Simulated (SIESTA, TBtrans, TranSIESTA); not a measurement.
# 4 layers of Ir in Fe(110), on the host's in-plane sites: electron transport, part 2 of 3

Aim: the magnetoresistance of 4 layers of Ir in Fe(110), on the host's in-plane sites. The current runs along the third cell vector; the first and last atoms are layers of the leads.

SIESTA 5.4.2, TranSIESTA 5.4.2 and TBtrans 5.4.2; LDA, numerical atomic orbitals (DZP), PseudoDojo norm-conserving files converted to PSML; Green functions with half-infinite leads (the session's first sound run).

So far. Step 2 (The electrode): SIESTA lists orbital radii in bohr. The longest on the lead's atoms, 6.52 bohr, is 3.45 Å, so two such orbitals overlap up to 6.90 Å; the nearest atoms of layers two apart are 10.11 Å apart. The projectors of the pseudopotentials let the Hamiltonian reach a little farther than the overlap. Step 3 (The junction at zero bias, case parallel): The open region is not held to a fixed charge; it ends 6.6e-4 electron over neutrality, which is small.

### Step 4. T(E) at 0 V, case parallel

This step: LDA, numerical atomic orbitals (DZP), PseudoDojo norm-conserving files converted to PSML; open system by non-equilibrium Green functions (TBtrans 5.4.2).

With the Hamiltonian fixed, the transmission follows on an energy grid along the real axis; no further self-consistency is needed.

The input, TBT.fdf:

```
TS.Voltage 0 eV
%block TBT.k
  18 0 0 0.0
  0 20 0 0.0
  0 0 1 0.0
%endblock TBT.k
%block TBT.Contour.line
  from -1.02 eV to 1.02 eV
  delta 0.04 eV
  method mid-rule
%endblock TBT.Contour.line
TBT.T.Bulk true
TBT.DOS.Gf true
TBT.T.Eig 0
TBT.Elecs.Eta 0.0001 eV
%include DEV.fdf
```

Started as:

```console
OMP_NUM_THREADS=1 mpirun -n 4 tbtrans TBT.fdf > parallel.tbt0.out
```

The log of the run:

```text
[set-up: chosen lines alone; mixer, timer, moment and ruler lines and repeats of a warning are left out throughout]
                           *  WELCOME TO TBtrans  *
reinit: Reading from file TBT.fdf
reinit: System Label: DEV
tbt: Number of transport k-points = 182
tbt: Electronic temperature (reference)             =  300.0000 K
tbt: No applied bias
tbt:           >> Electrodes <<
tbt: >> Left
tbt:   Chemical shift                               =    0.000000 eV
tbt:   Electronic temperature                       =  300.000000 K
tbt:   Electrode self-energy imaginary Eta          =  0.1000E-03 eV
tbt: >> Right
tbt:   Chemical shift                               =    0.000000 eV
tbt:   Electronic temperature                       =  300.000000 K
tbt:   Electrode self-energy imaginary Eta          =  0.1000E-03 eV
ts:              >> TBtrans contour <<
 Left principal cell is perfect!
 Right principal cell is perfect!
Region (8): [A]-device
  [ 5 -- 12 ]
  [ 1 -- 4 ]
  [ 5 -- 7 ]
  [ 13 -- 16 ]
  [ 10 -- 12 ]
Region (4): [TRI] device region
tbt: [memory] sum of electrode and sparse: 7.405 MB
tbt: Estimated file size of DEV.TBT_UP.nc: 10.881 MB
[...]
Currents (ensure entire Fermi function window):
Left -> Right, V [V] / I [A]:  0.00000     V /  0.00000     A
Left -> Right, V [V] / P [W]:  0.00000     V /  0.00000     W
[...]
tbt: Estimated file size of DEV.TBT_DN.nc: 10.881 MB
[...]
Currents (ensure entire Fermi function window):
Left -> Right, V [V] / I [A]:  0.00000     V /  0.00000     A
Left -> Right, V [V] / P [W]:  0.00000     V /  0.00000     W
```

Run time: 3.6 min. Hardware: 4 MPI ranks of Arm Neoverse V1, shared host; peak memory 0.28 GiB.

Numbers from this step:

```
transmission of spin up   : 0.6252
transmission of spin down : 0.2008
open channels, spin up    : 1.448
open channels, spin down  : 0.5934
conductance               : 0.4176 G₀
conductance per area      : 5.71e14 S/m²
thermopower               : 6.791 μV/K
```

Each spin. Transmission against energy, zero at the Fermi level:

```csv
energy (eV),up,down
-1.000,0.629,0.433
-0.920,0.629,0.519
-0.880,0.635,0.503
-0.800,0.812,0.427
-0.760,0.882,0.401
-0.720,0.875,0.387
-0.640,0.806,0.355
-0.600,0.793,0.363
-0.520,0.788,0.332
-0.440,0.803,0.284
-0.360,0.797,0.296
-0.320,0.814,0.291
-0.240,0.762,0.254
-0.160,0.770,0.260
-0.120,0.732,0.255
-0.040,0.657,0.204
0.000,0.625,0.201
0.040,0.596,0.217
0.120,0.538,0.202
0.160,0.520,0.201
0.240,0.465,0.217
0.320,0.385,0.243
0.360,0.391,0.241
0.440,0.359,0.237
0.520,0.366,0.232
0.600,0.393,0.281
0.640,0.421,0.261
0.720,0.464,0.304
0.800,0.469,0.309
0.880,0.461,0.347
0.920,0.461,0.361
1.000,0.446,0.414
```

At the mean Fermi level; k in fractions of b1, b2. Transmission by k, spin up, the first 40 of 182 rows:

```csv
k1,k2,weight,t
-0.4444,-6.88e-18,0.005556,6.32e-7
-0.3889,4.50e-18,0.005556,0.5927
-0.3333,-2.14e-17,0.005556,0.9788
-0.2778,4.77e-18,0.005556,0.4317
-0.2222,-3.44e-18,0.005556,0.5149
-0.1667,-1.07e-17,0.005556,0.8249
-0.1111,-1.72e-18,0.005556,0.6978
-0.05556,-8.60e-19,0.005556,0.4723
0,0,0.002778,0.3426
0.5,1.63e-17,0.002778,0.1935
-0.4444,0.05,0.005556,0.2046
-0.3889,0.05,0.005556,1.168
-0.3333,0.05,0.005556,0.9746
-0.2778,0.05,0.005556,0.9975
-0.2222,0.05,0.005556,0.885
-0.1667,0.05,0.005556,0.8619
-0.1111,0.05,0.005556,0.6604
-0.05556,0.05,0.005556,0.4363
0,0.05,0.005556,0.3257
0.05556,0.05,0.005556,0.4801
0.1111,0.05,0.005556,0.7539
0.1667,0.05,0.005556,0.8439
0.2222,0.05,0.005556,0.7349
0.2778,0.05,0.005556,0.7028
0.3333,0.05,0.005556,0.9826
0.3889,0.05,0.005556,0.9135
0.4444,0.05,0.005556,5.70e-6
0.5,0.05,0.005556,1.367
-0.4444,0.1,0.005556,0.9105
-0.3889,0.1,0.005556,1.018
-0.3333,0.1,0.005556,1.134
-0.2778,0.1,0.005556,0.8997
-0.2222,0.1,0.005556,0.9398
-0.1667,0.1,0.005556,0.9922
-0.1111,0.1,0.005556,0.4271
-0.05556,0.1,0.005556,0.7527
0,0.1,0.005556,0.4261
0.05556,0.1,0.005556,0.4335
0.1111,0.1,0.005556,0.7127
0.1667,0.1,0.005556,0.8947
```

Mulliken DOS an atom, spin up over height of the atomic layer and energy from the Fermi level.

Values in states/eV, 22 rows by 8 columns, each cell a mean:
```
0.13 0.10 0.21 0.22 0.22 0.21 0.10 0.13
0.16 0.15 0.39 0.46 0.46 0.39 0.15 0.16
0.16 0.13 0.37 0.39 0.39 0.37 0.13 0.16
0.15 0.12 0.36 0.55 0.55 0.36 0.12 0.15
0.14 0.12 0.46 0.46 0.46 0.46 0.12 0.14
0.14 0.11 0.36 0.36 0.36 0.36 0.11 0.14
0.15 0.13 0.53 0.52 0.52 0.53 0.13 0.15
0.18 0.14 0.53 0.54 0.54 0.53 0.14 0.18
0.24 0.19 0.49 0.55 0.55 0.49 0.19 0.24
0.38 0.24 0.61 0.54 0.54 0.61 0.24 0.38
0.56 0.34 0.78 0.65 0.65 0.78 0.34 0.56
0.69 0.41 0.76 0.72 0.72 0.76 0.41 0.69
0.73 0.53 0.73 0.69 0.69 0.73 0.53 0.73
0.74 0.53 0.65 0.64 0.64 0.65 0.53 0.74
0.83 0.56 0.71 0.61 0.61 0.71 0.56 0.83
0.79 0.54 0.62 0.83 0.83 0.62 0.54 0.79
0.86 0.53 0.58 0.44 0.44 0.58 0.53 0.86
0.97 0.66 0.85 0.96 0.96 0.85 0.66 0.97
2.45 0.81 0.92 0.88 0.88 0.92 0.81 2.45
1.60 0.70 0.65 0.82 0.82 0.65 0.70 1.60
2.20 0.85 0.70 0.66 0.66 0.70 0.85 2.20
2.65 1.29 0.55 0.58 0.58 0.55 1.29 2.65
```
Columns: height of the atomic layer (Å) from 9.01 to 25.2 (not evenly spaced); rows upwards: energy from the Fermi level (eV) from -1 to 1.

At the mean Fermi level; k in fractions of b1, b2. Transmission by k, spin down, the first 40 of 182 rows:

```csv
k1,k2,weight,t
-0.4444,-6.88e-18,0.005556,1.545
-0.3889,4.50e-18,0.005556,5.20e-8
-0.3333,-2.14e-17,0.005556,3.22e-10
-0.2778,4.77e-18,0.005556,8.62e-11
-0.2222,-3.44e-18,0.005556,5.56e-10
-0.1667,-1.07e-17,0.005556,4.52e-7
-0.1111,-1.72e-18,0.005556,0.9972
-0.05556,-8.60e-19,0.005556,0.7631
0,0,0.002778,0.5574
0.5,1.63e-17,0.002778,0.4437
-0.4444,0.05,0.005556,0.28
-0.3889,0.05,0.005556,8.78e-8
-0.3333,0.05,0.005556,1.93e-10
-0.2778,0.05,0.005556,1.07e-10
-0.2222,0.05,0.005556,5.71e-11
-0.1667,0.05,0.005556,4.80e-10
-0.1111,0.05,0.005556,2.91e-6
-0.05556,0.05,0.005556,0.6521
0,0.05,0.005556,0.486
0.05556,0.05,0.005556,0.7724
0.1111,0.05,0.005556,0.9996
0.1667,0.05,0.005556,0.9734
0.2222,0.05,0.005556,4.52e-8
0.2778,0.05,0.005556,3.27e-10
0.3333,0.05,0.005556,5.12e-11
0.3889,0.05,0.005556,7.57e-10
0.4444,0.05,0.005556,4.90e-8
0.5,0.05,0.005556,1.23
-0.4444,0.1,0.005556,1.97e-8
-0.3889,0.1,0.005556,2.76e-10
-0.3333,0.1,0.005556,1.84e-10
-0.2778,0.1,0.005556,3.93e-10
-0.2222,0.1,0.005556,4.95e-11
-0.1667,0.1,0.005556,4.71e-10
-0.1111,0.1,0.005556,2.18e-8
-0.05556,0.1,0.005556,0.04831
0,0.1,0.005556,0.414
0.05556,0.1,0.005556,0.6616
0.1111,0.1,0.005556,0.9963
0.1667,0.1,0.005556,0.9893
```

Mulliken DOS an atom, spin down over height of the atomic layer and energy from the Fermi level.

Ten even steps from '0' (0.18 states/eV) to '9' (2.70 states/eV), each cell a mean:
```
24000042
24100142
22000022
12000021
12000021
01100110
00000000
00000000
00000000
00000000
00000000
00000000
00000000
00000000
59555595
00000000
21011012
21111112
21111112
32144123
32144123
32111123
```
Columns: height of the atomic layer (Å) from 9.01 to 25.2 (not evenly spaced); rows upwards: energy from the Fermi level (eV) from -1 to 1.

Each spin. Open channels of the lead against energy, zero at the Fermi level:

```csv
energy (eV),up,down
-1.000,1.78,1.83
-0.960,1.79,1.91
-0.880,1.76,1.88
-0.840,1.85,1.82
-0.800,1.84,1.81
-0.720,1.71,1.62
-0.680,1.67,1.55
-0.640,1.58,1.55
-0.560,1.57,1.30
-0.520,1.54,1.22
-0.440,1.51,0.844
-0.400,1.54,0.816
-0.360,1.53,0.783
-0.280,1.50,0.733
-0.240,1.46,0.705
-0.200,1.44,0.633
-0.120,1.42,0.594
-0.080,1.39,0.594
-0.040,1.37,0.572
0.000,1.45,0.593
0.040,1.35,0.610
0.080,1.24,0.588
0.120,1.18,0.566
0.200,0.974,0.616
0.240,0.896,0.622
0.280,0.802,0.638
0.360,0.702,0.671
0.400,0.647,0.716
0.440,0.658,0.721
0.520,0.675,0.766
0.560,0.708,0.826
0.640,0.719,1.01
0.680,0.730,1.09
0.720,0.736,1.21
0.800,0.752,1.36
0.840,0.750,1.38
0.880,0.747,1.44
0.960,0.758,1.58
1.000,0.774,1.63
```

Each spin; device region. The density of states by energy, zero at the Fermi level; read off at these points; values in states/eV:

```csv
energy (eV),up,down
-1.000,10.1,5.36
-0.920,10.3,7.83
-0.800,7.42,6.68
-0.720,13.5,5.04
-0.640,8.80,4.18
-0.600,6.51,5.14
-0.520,5.14,4.30
-0.440,5.06,2.83
-0.400,6.27,2.91
-0.320,5.61,29.6
-0.240,5.02,3.18
-0.160,5.10,2.13
-0.040,5.47,2.16
0.000,4.52,2.11
0.040,4.65,3.22
0.160,2.93,2.55
0.240,2.67,2.14
0.320,2.94,2.17
0.440,3.12,2.58
0.520,1.85,2.69
0.600,2.88,4.32
0.680,3.36,3.47
0.720,1.51,4.00
0.800,1.55,4.34
0.840,4.66,4.79
0.920,1.33,4.83
1.000,1.43,5.56
```

The conductance is 0.418 G0. By hand: With G0 = 2e²/h = 77.48 µS, G = 0.418 × 77.48 µS = 32.4 µS, a resistance of 30.9 kΩ a cell. Mott's formula S = −(π²k²T/3e) d ln T/dE has the factor 7.33 µV/K × eV at 300 K; T(−0.05 eV) = 0.8711 and T(+0.05 eV) = 0.8062 give a slope of -0.774 per eV and S ≈ 5.67 µV/K, against 6.79 from the full integral. Per area that is a resistance of 0.00175 Ω µm².

### Step 5. The second electrode, moments turned, case antiparallel

This step: LDA, numerical atomic orbitals (DZP), PseudoDojo norm-conserving files converted to PSML; periodic bulk run (SIESTA 5.4.2).

System of this step: principal layer of the right lead, moments turned. The cell holds 4 atoms: 4 Fe. Its edges and angles: a = 2.830 Å, b = 2.451 Å, c = 8.004 Å, α = 90.0°, β = 90.0°, γ = 54.7°. The structure's axis is c.

With opposed moments the two leads differ, so the upper one needs an electrode run of its own, started with the moments turned.

The input, ELECR.fdf:

```
SystemLabel ELECR
NumberOfAtoms 4
NumberOfSpecies 2
%block ChemicalSpeciesLabel
  1 26 Fe
  2 77 Ir
%endblock ChemicalSpeciesLabel
LatticeConstant 1.0 Ang
%block LatticeVectors
  2.830000 0.000000 0.000000
  1.415000 2.001112 0.000000
  0.000000 0.000000 8.004449
%endblock LatticeVectors
AtomicCoordinatesFormat Ang
%block AtomicCoordinatesAndAtomicSpecies
  0.000000 0.000000 1.000556 1
  1.415000 0.000000 3.001668 1
  0.000000 0.000000 5.002780 1
  1.415000 0.000000 7.003893 1
%endblock AtomicCoordinatesAndAtomicSpecies
%block DM.InitSpin
  1 -2.50
  2 -2.50
  3 -2.50
  4 -2.50
%endblock DM.InitSpin
XC.Functional LDA
XC.Authors PW92
PAO.BasisSize DZP
PAO.EnergyShift 0.01 Ry
PAO.SplitNorm 0.15
Mesh.Cutoff 300 Ry
ElectronicTemperature 300 K
Spin polarized
MaxSCFIterations 200
SCF.MustConverge true
SCF.DM.Tolerance 0.0001
SCF.H.Tolerance 0.001 eV
SCF.Mixer.Method Pulay
SCF.Mixer.Weight 0.05
SCF.Mixer.History 10
WriteMullikenPop 1
%block kgrid.MonkhorstPack
  10 0 0 0.0
  0 10 0 0.0
  0 0 12 0.0
%endblock kgrid.MonkhorstPack
Diag.ParallelOverK true
TS.HS.Save true
TS.DE.Save true
```

Started as:

```console
OMP_NUM_THREADS=1 mpirun -n 4 siesta ELECR.fdf > antiparallel.lead2.out
```

The log of the run:

```text
[set-up: chosen lines alone; mixer, timer, moment and ruler lines and repeats of a warning are left out throughout]
                           *  WELCOME TO SIESTA  *
reinit: Reading from file ELECR.fdf
reinit: System Label: ELECR
Semicore shell(s) with  8 electrons included in the valence for Fe
Semicore shell(s) with  8 electrons included in the valence for Ir
# WARNING: This information might be incomplete!
siesta: System type = bulk
initatomlists: Number of atoms, orbitals, and projectors:      4    76    72
redata: Spin configuration                          = collinear
redata: Mesh Cutoff                                 =   300.0000 Ry
redata: Max. number of SCF Iter                     =      200
Total number of electrons:    64.000000
siesta: k-grid: Number of k-points = 660
Attempting to read DM from file... Failed...
InitMesh: MESH = 30 x 24 x 90 = 64800
InitMesh: Mesh cutoff (required, used) =   300.000   349.401 Ry
[...]
iscf     Eharris(eV)        E_KS(eV)     FreeEng(eV)     dDmax    Ef(eV) dHmax(eV)
   scf:    1   -13576.031600   -13615.511587   -13615.518338  0.446556 -2.431913 11.553938
   scf:    2   -13621.850777   -13618.761661   -13618.768287  0.044783 -2.802087  9.934754
   scf:    3   -13629.917266   -13627.923733   -13627.934345  0.239714 -5.105863  0.609785
   scf:    4   -13627.695668   -13627.902304   -13627.912277  0.028344 -4.796533  1.045950
   scf:    5   -13628.041646   -13627.976262   -13627.985313  0.018425 -4.857022  0.539136
   scf:    6   -13628.018182   -13628.000693   -13628.009805  0.009188 -4.921081  0.189115
   scf:    7   -13628.003746   -13628.002279   -13628.011433  0.001069 -4.930192  0.153546
   scf:    8   -13628.006251   -13628.004960   -13628.014252  0.004030 -4.961480  0.020973
   scf:    9   -13628.004033   -13628.004583   -13628.013822  0.001007 -4.950811  0.066542
   scf:   10   -13628.005134   -13628.005013   -13628.014319  0.001494 -4.965406  0.002437
mix: Pulay -- inversion failed, > SVD [rank/size] 7 / 9
   scf:   11   -13628.005004   -13628.005009   -13628.014319  0.000097 -4.966267  0.002493
   scf:   12   -13628.005017   -13628.005013   -13628.014320  0.000078 -4.965281  0.000586
SCF Convergence by DM+H criterion
max |DM_out - DM_in|         :     0.0000775469
max |H_out - H_in|      (eV) :     0.0005858857
SCF cycle converged after 12 iterations
[...]
siesta: E_KS(eV) =           -13628.0050
[...]
Max    0.013341    constrained
[...]
siesta: Final energy (eV):
siesta:  Band Struct. =   -2337.486835
siesta:       Kinetic =    6257.001657
siesta:       Hartree =    3321.593433
siesta:         Edftu =       0.000000
siesta:       Eso     =       0.000000
siesta:    Ext. field =       0.000000
siesta:         Exch. =   -1765.062285
siesta:         Corr. =    -147.587819
siesta:     Bulk bias =       0.000000
siesta:   Exch.-corr. =   -1912.650103
siesta:  Ion-electron =  -13306.861297
siesta:       Ion-ion =   -7987.088703
siesta:       Ekinion =       0.000000
siesta: D3 dispersion =       0.000000
siesta:         Total =  -13628.005013
siesta:         Fermi =      -4.965281
[...]
WARNING: BASIS_ENTHALPY and BASIS_HARRIS_ENTHALPY files are deprecated. They will be removed in future releases.
[...]
Mulliken Atomic Populations:
Atom #   charge [q] valence [e]      Sz [e]  Species
     1     0.000000   16.000000   -2.148795  Fe
     2     0.000000   16.000000   -2.148795  Fe
     3    -0.000000   16.000000   -2.148796  Fe
     4    -0.000000   16.000000   -2.148796  Fe
-------------------------------------------
 Total     0.000000               -8.595182
[...]
Job completed
Job completed
```

It took 31 s on 4 MPI ranks; peak memory 0.74 GiB.

Numbers from this step:

```
orbitals : 76
```

Mulliken moment by atom:

```csv
atom,Mulliken moment (μB)
Fe1,-2.15
Fe2,-2.15
Fe3,-2.15
Fe4,-2.15
```

(Part 2 of 3 ends here.)

[Logs are printed without paths, hosts, clocks, repeated set-up lines and the standing remarks that a program may print on its own settings, such as how far it seeks lower states.]

[Hosts, paths, dates, database ids (printed as entryN), source tags and the programs' standing remarks are cut or masked in the printed files.]

[The hand estimate by Mott's formula is printed only where it lies within 25 % of the full integral.]
